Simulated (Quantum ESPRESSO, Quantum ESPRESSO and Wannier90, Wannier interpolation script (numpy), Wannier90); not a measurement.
# Berry curvature and Hall response of 2H MoBr2 monolayer

How large a transverse current does the Berry curvature of 2H MoBr2 monolayer drive, and how does it follow the filling?

Calculated with Quantum ESPRESSO and Wannier90; PBE with U = 1 eV on Mo, plane waves, spinors with spin–orbit coupling; Wannier interpolation.

### Step 1. The starting structure

The cell holds 3 atoms: 1 Mo and 2 Br. Its edges and angles: a = 3.491 Å, b = 3.491 Å, c = 16.550 Å, α = 90.0°, β = 90.0°, γ = 120.0°. own sheet built from covalent radii, 13 A of vacuum; start for a relaxation. Vacuum lies along c.

 

### Step 2. Coarse relaxation

The built sheet is only a guess, so atoms and in-plane cell are relaxed first, cheaply: no spin–orbit coupling and a coarse mesh. The height of the cell is held.

Input file relax.in:

```
&control
  calculation = 'vc-relax', prefix = 'w', outdir = './tmp', pseudo_dir = './pseudo', forc_conv_thr = 2e-03, etot_conv_thr = 1e-5, nstep = 45
/
&system
  ibrav = 0, nat = 3, ntyp = 2
  ecutwfc = 72
  occupations = 'smearing', smearing = 'fd', degauss = 0.003675
  nspin = 2
  starting_magnetization(1) = 0.214
/
&electrons
  conv_thr = 1e-09, mixing_beta = 0.4, electron_maxstep = 100
/
&ions
/
&cell
  cell_dofree = '2Dxy', press_conv_thr = 2.0
/
CELL_PARAMETERS angstrom
 3.4907600000 0.0000000000 0.0000000000
 -1.7453800000 3.0230870000 0.0000000000
 0.0000000000 0.0000000000 16.5500000000
ATOMIC_SPECIES
 Mo 1.0 Mo.upf
 Br 1.0 Br.upf
ATOMIC_POSITIONS crystal
 Mo 0.0000000000 0.0000000000 0.5000000000
 Br 0.3333333300 0.6666666700 0.6072145300
 Br 0.3333333300 0.6666666700 0.3927854700
K_POINTS automatic
 5 5 1 0 0 0
HUBBARD ortho-atomic
 U Mo-4d 1.0
```

The run is started by

```sh
$ OMP_NUM_THREADS=1 mpirun -n 4 pw.x -nk 4 -in relax.in > relax.out
```

Log:

```text
[excerpt: banner, timings and solver notes left out]
Program PWSCF v.7.5 starts
     bravais-lattice index     =            0
     lattice parameter (alat)  =       6.5966  a.u.
     unit-cell volume          =    1178.5967 (a.u.)^3
     number of atoms/cell      =            3
     number of atomic types    =            2
     number of electrons       =        28.00
     number of Kohn-Sham states=           18
[...]
Called by h_psi:
                                        0.00s GPU  (    1435 calls)
     General routines
     Parallel routines
     Hubbard U routines
=------------------------------------------------------------------------------=
   JOB DONE.
=------------------------------------------------------------------------------=
=------------------------------------------------------------------------------=
   JOB DONE.
=------------------------------------------------------------------------------=
[key lines of the parts left out:]
!    total energy              =    -203.40126378 Ry
total magnetization       =     2.00 Bohr mag/cell
the Fermi energy is     1.5061 ev
convergence has been achieved in  19 iterations
```

The job ended after 3.3 min (4 MPI ranks of Arm Neoverse V1, shared host).

Over 10 geometries the lattice constant goes from 3.491 to 3.544 Å and the thickness between the outer atoms from 3.55 to 3.45 Å; the total force ends at 0.0067 eV/Å.

### Step 3. Relaxation

A finer mesh and a tighter force limit finish the relaxation; a new start also renews the basis for the changed cell.

Input file relax.in:

```
&control
  calculation = 'vc-relax', prefix = 'w', outdir = './tmp', pseudo_dir = './pseudo', forc_conv_thr = 4e-04, etot_conv_thr = 1e-5, nstep = 45
/
&system
  ibrav = 0, nat = 3, ntyp = 2
  ecutwfc = 72
  occupations = 'smearing', smearing = 'fd', degauss = 0.003675
  nspin = 2
  starting_magnetization(1) = 0.214
/
&electrons
  conv_thr = 1e-09, mixing_beta = 0.4, electron_maxstep = 100
/
&ions
/
&cell
  cell_dofree = '2Dxy', press_conv_thr = 0.5
/
CELL_PARAMETERS angstrom
 3.5437571937 0.0000000000 0.0000000000
 -1.7718785968 3.0689837546 0.0000000000
 0.0000000000 0.0000000000 16.5500000000
ATOMIC_SPECIES
 Mo 1.0 Mo.upf
 Br 1.0 Br.upf
ATOMIC_POSITIONS crystal
 Mo -0.0000000000 -0.0000000000 0.5000000000
 Br 0.3333333333 0.6666666667 0.6042960893
 Br 0.3333333333 0.6666666667 0.3957039107
K_POINTS automatic
 7 7 1 0 0 0
HUBBARD ortho-atomic
 U Mo-4d 1.0
```

Log:

```text
[excerpt: banner, timings and solver notes left out]
[banner, memory and clock lines left out]
     bravais-lattice index     =            0
     lattice parameter (alat)  =       6.6967  a.u.
     unit-cell volume          =    1214.6556 (a.u.)^3
     number of atoms/cell      =            3
     number of atomic types    =            2
     number of electrons       =        28.00
[...]
total   stress  (Ry/bohr**3)                   (kbar)     P=        0.16
   0.00000313  -0.00000000   0.00000000            0.46       -0.00        0.00
  -0.00000000   0.00000313  -0.00000000           -0.00        0.46       -0.00
   0.00000000   0.00000000  -0.00000303            0.00        0.00       -0.45
     XML data file, charge density, pseudopotentials, collected wavefunctions
                                        0.00s GPU  (     673 calls)
     Hubbard U routines
     Hubbard U routines
[key lines of the parts left out:]
!    total energy              =    -203.40143252 Ry
total magnetization       =     2.00 Bohr mag/cell
the Fermi energy is     1.4837 ev
convergence has been achieved in  15 iterations
```

Run time: 1.7 min. Hardware: 4 MPI ranks; 6.8 min of CPU time.

Over 3 geometries the lattice constant goes from 3.544 to 3.545 Å and the thickness between the outer atoms from 3.45 to 3.45 Å; the total force ends at 0.002 eV/Å.

### Step 4. The state with spin–orbit coupling

Anomalous and spin Hall currents need spin–orbit coupling here, so the states are spinors from the start. The run fixes the density and the energy scale for the windows of the Wannier step. With the coupling on, the direction of the moments lowers the symmetry and decides which components may be finite.

Starting order: parallel moments, majority spin along (0.00, 0.00, 1.00).

Input file scf.in:

```
&control
  calculation = 'scf', prefix = 'w', outdir = './tmp', pseudo_dir = './pseudo'
/
&system
  ibrav = 0, nat = 3, ntyp = 2
  ecutwfc = 68
  occupations = 'smearing', smearing = 'gauss', degauss = 0.009996
  nbnd = 39
  noncolin = .true., lspinorb = .true.
  starting_magnetization(1) = 0.214, angle1(1) = 0.0000, angle2(1) = 0.0000
/
&electrons
  conv_thr = 1e-09, mixing_beta = 0.4, mixing_mode = 'TF', electron_maxstep = 100
/
CELL_PARAMETERS angstrom
 3.54451542 0.00000000 0.00000000
 -1.77225771 3.06964040 0.00000000
 0.00000000 0.00000000 16.55000000
ATOMIC_SPECIES
 Mo 1.0 Mo.upf
 Br 1.0 Br.upf
ATOMIC_POSITIONS crystal
 Mo 0.00000000 0.00000000 0.50000000
 Br 0.33333333 0.66666667 0.60430917
 Br 0.33333333 0.66666667 0.39569083
K_POINTS automatic
 7 7 1 0 0 0
HUBBARD ortho-atomic
 U Mo-4d 1.0
```

The run is started by

```sh
$ OMP_NUM_THREADS=1 mpirun -n 4 pw.x -nk 4 -in scf.in > scf.out
```

Log:

```text
[excerpt: banner, timings and solver notes left out]
[banner, memory and clock lines left out]
     bravais-lattice index     =            0
     lattice parameter (alat)  =       6.6982  a.u.
     unit-cell volume          =    1215.1754 (a.u.)^3
     number of atoms/cell      =            3
     number of atomic types    =            2
     number of electrons       =        28.00
     number of Kohn-Sham states=           39
     kinetic-energy cutoff     =      68.0000  Ry
     charge density cutoff     =     272.0000  Ry
     scf convergence threshold =      1.0E-09
     mixing beta               =       0.4000
     number of iterations used =            8  TF        mixing
     Exchange-correlation= PBE
                           (   1   4   3   4   0   0   0)
     Noncollinear calculation with spin-orbit
     Hubbard projectors: ortho-atomic
     Hubbard parameters of DFT+U (Dudarev formulation) in eV:
     U(Mo-4d) =  1.0000
     Internal variables: lda_plus_u =T, lda_plus_u_kind = 0
     Internal variables: orbital_resolved =F, hub_pot_fix =F, apply_U = F
     celldm(1)=   6.698163  celldm(2)=   0.000000  celldm(3)=   0.000000
     celldm(4)=   0.000000  celldm(5)=   0.000000  celldm(6)=   0.000000
     crystal axes: (cart. coord. in units of alat)
               a(1) = (   1.000000   0.000000   0.000000 )
               a(2) = (  -0.500000   0.866025   0.000000 )
               a(3) = (   0.000000   0.000000   4.669185 )
     reciprocal axes: (cart. coord. in units 2 pi/alat)
               b(1) = (  1.000000  0.577350 -0.000000 )
               b(2) = (  0.000000  1.154701  0.000000 )
               b(3) = (  0.000000 -0.000000  0.214170 )
     PseudoPot. # 1 for Mo read from file:
     ./pseudo/Mo.upf
     Pseudo is Norm-conserving + core correction, Zval = 14.0
     Generated using ONCVPSP code by D. R. Hamann
     PseudoPot. # 2 for Br read from file:
     ./pseudo/Br.upf
     Pseudo is Norm-conserving + core correction, Zval =  7.0
     Generated using ONCVPSP code by D. R. Hamann
     atomic species   valence    mass     pseudopotential
     Mo               14.00     1.00000     Mo( 1.00)
     Br                7.00     1.00000     Br( 1.00)
     12 Sym. Ops. (no inversion) found
   Cartesian axes
     site n.     atom                  positions (alat units)
         1        Mo     tau(   1) = (   0.0000000   0.0000000   2.3345927  )
[... cut ...]
          k =-0.1429 0.2474 0.0000 ( 11487 PWs)   bands (ev):
   -60.4845 -59.2894 -36.0736 -35.6459 -33.8068 -33.1954 -33.1912 -32.3630
   -15.5931 -15.5258 -15.2484 -15.1957  -5.0613  -4.7528  -4.3715  -4.0631
    -3.7689  -3.5840  -3.2903  -3.0403  -2.8273  -2.6058  -2.5058  -2.3760
    -1.1183   0.5668   0.7312   0.9573   1.4724   2.1753   2.2636   2.4518
     2.7616   3.0010   5.0783   5.3173   5.9049   6.0032   6.2559
          k =-0.1429 0.4124 0.0000 ( 11520 PWs)   bands (ev):
   -60.4817 -59.2861 -36.0919 -35.6478 -33.8344 -33.2050 -33.1945 -32.3964
   -15.2957 -15.2178 -15.0744 -15.0175  -5.1950  -4.9494  -4.6715  -4.6244
    -4.3434  -4.2532  -3.5384  -3.3822  -3.1245  -2.9775  -2.7100  -2.6991
    -1.1085   0.5944   0.8486   1.2104   1.8982   2.4544   2.5348   2.8306
     3.1712   3.3343   5.7806   6.2795   6.2917   6.4850   6.9440
          k =-0.1429 0.5774 0.0000 ( 11516 PWs)   bands (ev):
   -60.4806 -59.2847 -36.1000 -35.6487 -33.8466 -33.2110 -33.1940 -32.4111
   -15.1548 -15.0707 -14.9924 -14.9339  -5.4954  -5.3110  -5.0118  -4.7644
    -4.4581  -4.1035  -3.5570  -3.4533  -3.2864  -3.1652  -2.8944  -2.7984
    -0.9079   0.7021   0.8112   1.5167   2.2645   2.4786   2.7711   3.1294
     3.3269   3.3272   5.1853   5.6574   6.7130   7.1204   7.6949
          k =-0.2857 0.4949 0.0000 ( 11517 PWs)   bands (ev):
   -60.4797 -59.2846 -36.1031 -35.6483 -33.8479 -33.2101 -33.1949 -32.4181
   -15.1270 -15.0344 -14.9724 -14.9129  -5.0622  -5.0087  -4.9493  -4.5991
    -4.4552  -4.0606  -4.0521  -3.8112  -3.7918  -3.7068  -3.0380  -2.8625
    -0.7128   0.5941   1.1627   1.7057   2.0975   2.3432   2.6365   2.9239
     3.4146   3.5699   5.7604   6.2149   6.6549   7.0292   7.9220
     the Fermi energy is     1.4787 ev
!    total energy              =    -203.39876047 Ry
     estimated scf accuracy    <          7.2E-10 Ry
     smearing contrib. (-TS)   =      -0.00099493 Ry
     internal energy E=F+TS    =    -203.39776554 Ry
     The total energy is F=E-TS. E is the sum of the following terms:
     one-electron contribution =    -737.12567528 Ry
     hartree contribution      =     370.86399797 Ry
     xc contribution           =     -41.36080952 Ry
     ewald contribution        =     204.16392446 Ry
     Hubbard energy            =       0.06079683 Ry
     total magnetization       =     0.00    -0.00     2.00 Bohr mag/cell
     absolute magnetization    =     2.04 Bohr mag/cell
     convergence has been achieved in  22 iterations
     XML data file, charge density, pseudopotentials, collected wavefunctions
                                        0.00s GPU  (     424 calls)
     Hubbard U routines
Note: The following floating-point exceptions are signalling: IEEE_UNDERFLOW_FLAG
Note: The following floating-point exceptions are signalling: IEEE_UNDERFLOW_FLAG
Note: The following floating-point exceptions are signalling: IEEE_UNDERFLOW_FLAG
Note: The following floating-point exceptions are signalling: IEEE_UNDERFLOW_FLAG
Note: The following floating-point exceptions are signalling: IEEE_UNDERFLOW_FLAG
Note: The following floating-point exceptions are signalling: IEEE_UNDERFLOW_FLAG
Note: The following floating-point exceptions are signalling: IEEE_UNDERFLOW_FLAG
```

Run time: 2.8 min. Hardware: 4 MPI ranks; 11 min of CPU time.

This step gave:

```
Fermi energy           : 1.479 eV
magnetization          : 0, 0, 2 μB
absolute magnetization : 2.04 μB
```

Spin moment in the sphere by atom:

```tsv
atom	x (μB)	y (μB)	z (μB)	size
Mo1	0.00	0.00	1.56	1.56
Br2	0.00	0.00	0.04	0.04
Br3	0.00	0.00	0.04	0.04
```

The run ends ferromagnetic, in the typed pattern.

### Step 5. States along a path

A path that lies mostly off the mesh serves as the test of the interpolation.

Input file bands.in:

```
&control
  calculation = 'bands', prefix = 'w', outdir = './tmp', pseudo_dir = './pseudo', verbosity = 'low'
/
&system
  ibrav = 0, nat = 3, ntyp = 2
  ecutwfc = 68
  occupations = 'smearing', smearing = 'gauss', degauss = 0.009996
  nbnd = 39
  noncolin = .true., lspinorb = .true.
  starting_magnetization(1) = 0.214, angle1(1) = 0.0000, angle2(1) = 0.0000
/
&electrons
  conv_thr = 1e-09, mixing_beta = 0.4, mixing_mode = 'TF', electron_maxstep = 100, diago_full_acc = .true.
/
CELL_PARAMETERS angstrom
 3.54451542 0.00000000 0.00000000
 -1.77225771 3.06964040 0.00000000
 0.00000000 0.00000000 16.55000000
ATOMIC_SPECIES
 Mo 1.0 Mo.upf
 Br 1.0 Br.upf
ATOMIC_POSITIONS crystal
 Mo 0.00000000 0.00000000 0.50000000
 Br 0.33333333 0.66666667 0.60430917
 Br 0.33333333 0.66666667 0.39569083
K_POINTS crystal_b
4
 0.00000000 0.00000000 0.00000000 10
 0.50000000 0.00000000 0.00000000 10
 0.33333333 0.33333333 0.00000000 10
 0.00000000 0.00000000 0.00000000 10
HUBBARD ortho-atomic
 U Mo-4d 1.0
```

The run is started by

```sh
$ OMP_NUM_THREADS=1 mpirun -n 4 pw.x -nk 4 -in bands.in > bands.out
```

Log:

```text
[excerpt: banner, timings and solver notes left out]
[banner, memory and clock lines left out]
     bravais-lattice index     =            0
     lattice parameter (alat)  =       6.6982  a.u.
     unit-cell volume          =    1215.1754 (a.u.)^3
     number of atoms/cell      =            3
     number of atomic types    =            2
     number of electrons       =        28.00
     number of Kohn-Sham states=           39
     kinetic-energy cutoff     =      68.0000  Ry
     charge density cutoff     =     272.0000  Ry
     Exchange-correlation= PBE
[...]
0.00s GPU  (     515 calls)
     Hubbard U routines
Note: The following floating-point exceptions are signalling: IEEE_UNDERFLOW_FLAG
Note: The following floating-point exceptions are signalling: IEEE_UNDERFLOW_FLAG
Note: The following floating-point exceptions are signalling: IEEE_UNDERFLOW_FLAG
Note: The following floating-point exceptions are signalling: IEEE_UNDERFLOW_FLAG
Note: The following floating-point exceptions are signalling: IEEE_UNDERFLOW_FLAG
Note: The following floating-point exceptions are signalling: IEEE_UNDERFLOW_FLAG
Note: The following floating-point exceptions are signalling: IEEE_UNDERFLOW_FLAG
```

Run time: 2.8 min. Hardware: 4 MPI ranks; 11 min of CPU time.

### Step 6. Non-self-consistent run

This interface needs every point of a uniform mesh, without symmetry, and many empty states for the outer window.

Input file nscf.in:

```
&control
  calculation = 'nscf', prefix = 'w', outdir = './tmp', pseudo_dir = './pseudo', verbosity = 'low'
/
&system
  ibrav = 0, nat = 3, ntyp = 2
  ecutwfc = 68
  occupations = 'smearing', smearing = 'gauss', degauss = 0.009996
  nbnd = 102
  noncolin = .true., lspinorb = .true.
  starting_magnetization(1) = 0.214, angle1(1) = 0.0000, angle2(1) = 0.0000
  nosym = .true., noinv = .true.
/
&electrons
  conv_thr = 1e-09, mixing_beta = 0.4, mixing_mode = 'TF', electron_maxstep = 100, diago_full_acc = .true.
/
CELL_PARAMETERS angstrom
 3.54451542 0.00000000 0.00000000
 -1.77225771 3.06964040 0.00000000
 0.00000000 0.00000000 16.55000000
ATOMIC_SPECIES
 Mo 1.0 Mo.upf
 Br 1.0 Br.upf
ATOMIC_POSITIONS crystal
 Mo 0.00000000 0.00000000 0.50000000
 Br 0.33333333 0.66666667 0.60430917
 Br 0.33333333 0.66666667 0.39569083
K_POINTS crystal
25
 0.0000000000 0.0000000000 0.0000000000 0.04000000
 0.0000000000 0.2000000000 0.0000000000 0.04000000
 0.0000000000 0.4000000000 0.0000000000 0.04000000
 ... (the rest of the uniform mesh)
HUBBARD ortho-atomic
 U Mo-4d 1.0
```

The run is started by

```sh
$ OMP_NUM_THREADS=1 mpirun -n 4 pw.x -nk 4 -in nscf.in > nscf.out
```

Log:

```text
[excerpt: banner, timings and solver notes left out]
[banner, memory and clock lines left out]
     bravais-lattice index     =            0
     lattice parameter (alat)  =       6.6982  a.u.
     unit-cell volume          =    1215.1754 (a.u.)^3
     number of atoms/cell      =            3
     number of atomic types    =            2
     number of electrons       =        28.00
     number of Kohn-Sham states=          102
     kinetic-energy cutoff     =      68.0000  Ry
     charge density cutoff     =     272.0000  Ry
[...]
Hubbard U routines
Note: The following floating-point exceptions are signalling: IEEE_UNDERFLOW_FLAG
Note: The following floating-point exceptions are signalling: IEEE_UNDERFLOW_FLAG
Note: The following floating-point exceptions are signalling: IEEE_UNDERFLOW_FLAG
Note: The following floating-point exceptions are signalling: IEEE_UNDERFLOW_FLAG
Note: The following floating-point exceptions are signalling: IEEE_UNDERFLOW_FLAG
Note: The following floating-point exceptions are signalling: IEEE_UNDERFLOW_FLAG
Note: The following floating-point exceptions are signalling: IEEE_UNDERFLOW_FLAG
[key lines of the parts left out:]
the Fermi energy is     1.5062 ev
```

It took 9.1 min on 4 MPI ranks.

### Step 7. The interface to Wannier90

Overlaps between neighbouring points give spreads and the position operator; the spin matrices serve the spin current.

Input file pw2wan.in:

```
&inputpp
  outdir = './tmp', prefix = 'w', seedname = 'w'
  write_mmn = .true., write_amn = .true., write_spn = .true., spn_formatted = .true.
/
```

The run is started by

```sh
$ OMP_NUM_THREADS=1 mpirun -n 4 pw2wannier90.x -in pw2wan.in > pw2wannier90.out
```

Log:

```text
[excerpt: banner, timings and solver notes left out]
[banner, memory and clock lines left out]
     Reading nscf_save data
     ./tmp/w.save/
     IMPORTANT: XC functional enforced from input :
     Exchange-correlation= PBE
                           (   1   4   3   4   0   0   0)
     Any further DFT definition will be discarded
     Please, verify this is what you really want
     Reading collected, re-writing distributed wavefunctions
      Spin CASE ( non-collinear )
  Wannier mode is: standalone
  -----------------
  *** Reading nnkp
  -----------------
[...]
0.000000    0.000000    2.334593  2  1  1    1.000000
[... cut ...]
  *** Compute  A projections
  Number of local k points =       25
  AMN calculated
  ---------------
  *** Compute  M
  ---------------
  Number of local k points =       25
  MMN calculated
  ------------------
  *** Compute  Spin
  ------------------
  Number of local k points =       25
  SPIN calculated
  *** Orbital terms are not computed
  *** SHC terms are not computed
  ----------------
  *** Write bands
  ----------------
  *** Plot info is not printed
  *** Parity info is not printed
  ------------
  *** Stop pp
  ------------
     Internal routines:
     Internal routines:
```

Run time: 55 s. Hardware: 4 MPI ranks; 3.7 min of CPU time.

(Part 1 of 3 ends here.)

[Logs and program files are shortened in this print: banners, set-up blocks, solver, clock and traceback lines can be left out without a mark of their own.]

[Logs are printed without paths, hosts, clocks, repeated set-up lines and the standing remarks that a program may print on its own settings, such as how far it seeks lower states.]

[Hosts, paths, dates, database ids (printed as entryN), source tags and the programs' standing remarks are cut or masked in the printed files.]

[Where a cell is said to come from a database of computed structures, the database is the Materials Project.]

[Lattice constants of own cells that a recipe calls measured were typed without a cited source.]
